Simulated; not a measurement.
# SnSO (1T monolayer (Janus)): the gap up the ladder of methods

Wanted: a ladder of band gaps for SnSO (1T monolayer (Janus)), cheapest first.

Program: an electronic-structure code. Level of theory: density functionals, hybrids and G0W0, plane waves, PAW. Results are calculated unless marked as measured.

Report form: the programs' logs are mostly left out.

In doubt: masses and optical values from hybrid runs of this build are listed as unsure (step 7), which bears on the screening that GW takes from such a start.

### Step 1. Starting point

The cell holds 3 atoms: 1 Sn, 1 O and 1 S. Cell: a = 3.463 Å, b = 3.463 Å, c = 28.200 Å, α = 90.0°, β = 90.0°, γ = 120.0°. Vacuum lies along c.

The structure was relaxed with PBE. The runs that relaxed it are not among those shown. The Coulomb interaction is cut off across the vacuum.

### Step 2. PBE on the 6×6×1 mesh

The cheap functional maps the bands first; the places of the edges decide which points the dearer methods must see.

This step: DFT, PBE, plane waves, PAW; PAW set soft_1.

The input, input.yaml:

```yaml
crystal:
  lattice:
    - [3.4627542036, 0.0, 0.0]
    - [-1.7313771018, 2.9988331074, 0.0]
    - [0.0, 0.0, 28.2]
  atoms:
    - { symbol: Sn, position: [0.0, 0.0, 0.5105366103] }
    - { symbol: O, position: [0.3333333333, 0.6666666667, 0.5439475184] }
    - { symbol: S, position: [0.6666666667, 0.3333333333, 0.4560524816] }
  periodic: [true, true, false]
kpoints:
  mp_grid: { grid: [6, 6, 1] }
  band_path:
    path:
      - [0, 0, 0]
      - [0.5, 0, 0]
      - [0.3333333333333, 0.3333333333333, 0]
      - [0, 0, 0]
    npoints: 10
hamiltonian:
  xc: pbe
  pseudopotentials: { kind: paw, paw: { folder: soft_1 } }
scf:
  occupations: { method: fermi_dirac, width: 0.02 }
  n_extra_bands: 5
output:
  eigenvalues: true
  write_density: true
  write_potential: true
  elf: true
  volumetric_format: npy
```

On the command line:

```sh
dft run input.yaml --threads 4 --pin off --max-ram 17510MiB --backend cpu --events-out ev --progress --plain --runs-dir out
```

It took 4.2 s on 4 threads of Arm Neoverse V1, shared host; peak memory 0.48 GiB; 15 s of CPU time.

Numbers from this step:

```
filled bands                    : 13
gap                             : 0.8549 eV
valence top at                  : Γ
conduction bottom at            : Γ
least direct gap                : 0.8549 eV
cell height                     : 28.20 Å
thickness between outer atoms   : 2.479 Å
ionisation potential (top face) : 6.432 eV
electron affinity (top face)    : 5.577 eV
```

The gap is direct, at Γ.

### Step 3. PBE+SOC on the 9×9×1 mesh

The many-body steps leave out spin-orbit coupling, so its effect is taken from a two-component run, with twice the bands.

This step: DFT, PBE with spin-orbit coupling, plane waves, PAW; PAW set soft_1.

input.yaml: that of step 2 with these lines changed.

```diff
@@ -11,3 +11,3 @@
 kpoints:
-  mp_grid: { grid: [6, 6, 1] }
+  mp_grid: { grid: [9, 9, 1] }
   band_path:
@@ -21,11 +21,10 @@
   xc: pbe
-  pseudopotentials: { kind: paw, paw: { folder: soft_1 } }
+  pseudopotentials: { kind: paw_fr, paw: { folder: soft_1 } }
 scf:
   occupations: { method: fermi_dirac, width: 0.02 }
-  n_extra_bands: 5
+  n_extra_bands: 10
+magnetization:
+  noncollinear: true
+  spin_orbit: true
 output:
   eigenvalues: true
-  write_density: true
-  write_potential: true
-  elf: true
-  volumetric_format: npy
```

Run time: 26 s. Hardware: 4 threads; peak memory 1.1 GiB.

Numbers from this step:

```
filled bands                    : 26
gap                             : 0.8204 eV
valence top at                  : Γ
conduction bottom at            : Γ
least direct gap                : 0.8204 eV
cell height                     : 28.20 Å
thickness between outer atoms   : 2.479 Å
ionisation potential (top face) : 6.400 eV
electron affinity (top face)    : 5.579 eV
```

The gap stands −0.03 eV against PBE.

### Step 4. HSE06 on the 6×6×1 mesh

HSE06 mixes in a quarter of exact exchange at short range. Exchange couples all pairs of k points, which makes a full band path dear, so levels are read on the mesh and at chosen points.

This step: DFT, HSE06, plane waves, PAW; PAW set soft_1.

input.yaml, the sections that differ from step 3:

```yaml
kpoints:
  mp_grid: { grid: [6, 6, 1] }
  band_path:
    path: [[0.0, 0.0, 0.0], [0.5, 0.0, 0.0], [0.3333333333, 0.3333333333, 0.0]]
    npoints: 1
hamiltonian:
  xc: hse06
  pseudopotentials: { kind: paw, paw: { folder: soft_1 } }
scf:
  occupations: { method: fixed }
  n_extra_bands: 5
  convergence: { dr2_threshold: 1.0e-10 }
# crystal, output: as in step 3
# magnetization: removed
```

The job ended after 58 s (4 threads; peak memory 3.6 GiB).

This step gave:

```yaml
gap: 1.734 eV
valence_top_at: Γ
conduction_bottom_at: Γ
least_direct_gap: 1.734 eV
ionisation_potential_top_face: 7.043 eV
electron_affinity_top_face: 5.309 eV
```

The gap stands +0.88 eV against PBE.

### Step 5. PBE0 on the 6×6×1 mesh

PBE0 differs from HSE06 by long-range exchange, so the pair shows what that tail is worth.

This step: DFT, PBE0, plane waves, PAW; PAW set soft_1.

input.yaml: that of step 4 with these lines changed.

```diff
@@ -16,3 +16,3 @@
 hamiltonian:
-  xc: hse06
+  xc: pbe0
   pseudopotentials: { kind: paw, paw: { folder: soft_1 } }
@@ -21,4 +21,7 @@
   n_extra_bands: 5
-  convergence: { dr2_threshold: 1.0e-10 }
 output:
   eigenvalues: true
+  write_density: true
+  write_potential: true
+  elf: true
+  volumetric_format: npy
```

Elapsed: 56 s, on 4 threads; peak memory 3.6 GiB; 3.5 min of CPU time.

This step gave:

```yaml
gap: 2.432 eV
valence_top_at: Γ
conduction_bottom_at: Γ
least_direct_gap: 2.432 eV
ionisation_potential_top_face: 7.416 eV
electron_affinity_top_face: 4.984 eV
```

The gap stands +1.58 eV against PBE.

### Step 6. G0W0@PBE, 6×6×1 mesh, 567 empty bands, screening to 90 eV, PAW set soft_1 files

Now the one-shot GW correction: screening in the RPA, then the self-energy of the levels asked for. This step takes PAW set soft_1 files.

This step: G0W0 on PBE, plane waves, PAW; PAW set soft_1.

The input, input.yaml:

```yaml
crystal:
  lattice:
    - [3.4627542036, 0.0, 0.0]
    - [-1.7313771018, 2.9988331074, 0.0]
    - [0.0, 0.0, 28.2]
  atoms:
    - { symbol: Sn, position: [0.0, 0.0, 0.5105366103] }
    - { symbol: O, position: [0.3333333333, 0.6666666667, 0.5439475184] }
    - { symbol: S, position: [0.6666666667, 0.3333333333, 0.4560524816] }
  periodic: [true, true, false]
kpoints:
  mp_grid: { grid: [6, 6, 1] }
hamiltonian:
  xc: pbe
  pseudopotentials: { kind: paw, paw: { folder: soft_1 } }
scf:
  occupations: { method: fixed }
  convergence: { dr2_threshold: 1.0e-10 }
gw:
  n_empty_bands: 567
  ecut_chi: 90.0
  qp_bands: [v2, c2]
  qp_kpoints: band_edges
  screening: { model: contour_deformation }
```

Elapsed: 6.6 min, on 4 threads; peak memory 5.7 GiB.

Numbers from this step:

* bands summed: 580
* plane waves in the screening matrix: 589
* G0W0 gap on the mesh: 2.422 eV
* k of the valence top: 0, 0, 0
* k of the conduction bottom: 0, 0, 0
* starting gap on the mesh: 0.8549 eV
* least direct G0W0 gap on the computed points: 2.422 eV

The gap on the mesh goes from 0.85 eV to 2.42 eV, a correction of +1.57 eV. The program marks an edge row as in doubt. Between the two edge states, bare exchange in place of the xc potential would open the gap by 6.01 eV, and correlation takes back 4.44 eV.

### Step 7. G0W0@HSE06, 6×6×1 mesh, 263 empty bands, screening to 54 eV, PAW set soft_1 files

The same correction from a different start measures what one shot leaves open. Bands and cutoff are not those of the step before, so part of the change comes from them.

This step: G0W0 on HSE06, plane waves, PAW; PAW set soft_1.

input.yaml: that of step 6 with these lines changed.

```diff
@@ -13,3 +13,3 @@
 hamiltonian:
-  xc: pbe
+  xc: hse06
   pseudopotentials: { kind: paw, paw: { folder: soft_1 } }
@@ -17,6 +17,5 @@
   occupations: { method: fixed }
-  convergence: { dr2_threshold: 1.0e-10 }
 gw:
-  n_empty_bands: 567
-  ecut_chi: 90.0
+  n_empty_bands: 263
+  ecut_chi: 54.0
   qp_bands: [v2, c2]
```

Run time: 4.2 min. Hardware: 4 threads; peak memory 3.6 GiB.

This step gave:

| Item | Value |
| --- | --- |
| bands summed | 276 |
| plane waves in the screening matrix | 261 |
| G0W0 gap on the mesh | 2.787 eV |
| k of the valence top | 0, 0, 0 |
| k of the conduction bottom | 0, 0, 0 |
| starting gap on the mesh | 1.734 eV |
| least direct G0W0 gap on the computed points | 2.787 eV |

Against the run with 6×6×1 mesh, 567 empty bands, screening to 90 eV, PAW set soft_1 files on PBE, the gap moves by +0.37 eV, while the start moved by +0.88 eV.

### Step 8. All levels together

Times are wall times on 4 threads of Arm Neoverse V1, shared host, good to a factor of about two. G0W0 rows are gaps on the mesh, lowered by the amount that the mesh misses the start's edges, a rough step that assumes the same correction there, and left as they are where G0W0 moved an edge. Each GW time includes its own self-consistent start, and the row with a band path holds that path's cost.

```tsv
level	mesh	empty bands, cutoff	gap (eV)	least direct gap (eV)	time
PBE	6×6×1	-	0.85	0.85	4.2 s
PBE+SOC	9×9×1	-	0.82	0.82	26 s
HSE06	6×6×1	-	1.73	1.73	58 s
PBE0	6×6×1	-	2.43	2.43	56 s
G0W0@PBE	6×6×1	567, 90 eV	2.42	-	6.6 min
G0W0@HSE06	6×6×1	263, 54 eV	2.79	-	4.2 min
```

### Step 9. Results

```json
{
  "PBE": "0.85 eV",
  "PBE+SOC": "0.82 eV",
  "HSE06": "1.73 eV",
  "PBE0": "2.43 eV",
  "G0W0@PBE": "2.42 eV (580 bands)",
  "G0W0@HSE06": "2.79 eV (276 bands)",
  "how G0W0 is read": "gap on the mesh, lowered by the amount that the mesh misses the start's edges, a rough step that assumes the same correction there",
  "known limits": "not at the basis limit; coarse mesh for a sheet; no spin-orbit coupling"
}
```

In words: The lowest rung within 0.25 eV of G0W0@PBE is PBE0 (2.43 eV), though that yardstick moves with the start of G0W0. Of the functionals, PBE0 lies nearest G0W0@PBE (+0.01 eV), at 0.14 times its time. The G0W0 values span 0.37 eV over their starting points, which themselves span 0.88 eV; the highest and lowest are at different counts of bands, so the spread is not like for like. PBE0 lies 0.70 eV above HSE06, from the long-range exchange that HSE06 screens away. Spin-orbit coupling changes the PBE gap by −0.03 eV; only rows marked SOC hold it. The G0W0 rows differ in bands and cutoff, so their differences hold a basis part of either sign. Bands and cutoff are finite, so the gap is not at the basis limit. The miss can reach some tenths of an eV and take either sign; the mesh is an error of its own. The mesh in the plane is coarse for a sheet; gap and any exciton binding can still move on denser ones. The program marks a band-edge row as in doubt, so the gap is less sure than its digits.

[Paths, hosts, dates, memory and timing lines, banners, echoed tables and standing remarks are left out of the program output.]

[Logs are printed without paths, hosts, clocks, repeated set-up lines and the standing remarks that a program may print on its own settings, such as how far it seeks lower states.]

[Runs of the session that timed out or met a known fault of the program may be left out.]

[Cells called generated may have been cut or substituted from an entry of the Crystallography Open Database or the Materials Project.]

[Hosts, paths, dates, database ids (printed as entryN), source tags and the programs' standing remarks are cut or masked in the printed files.]
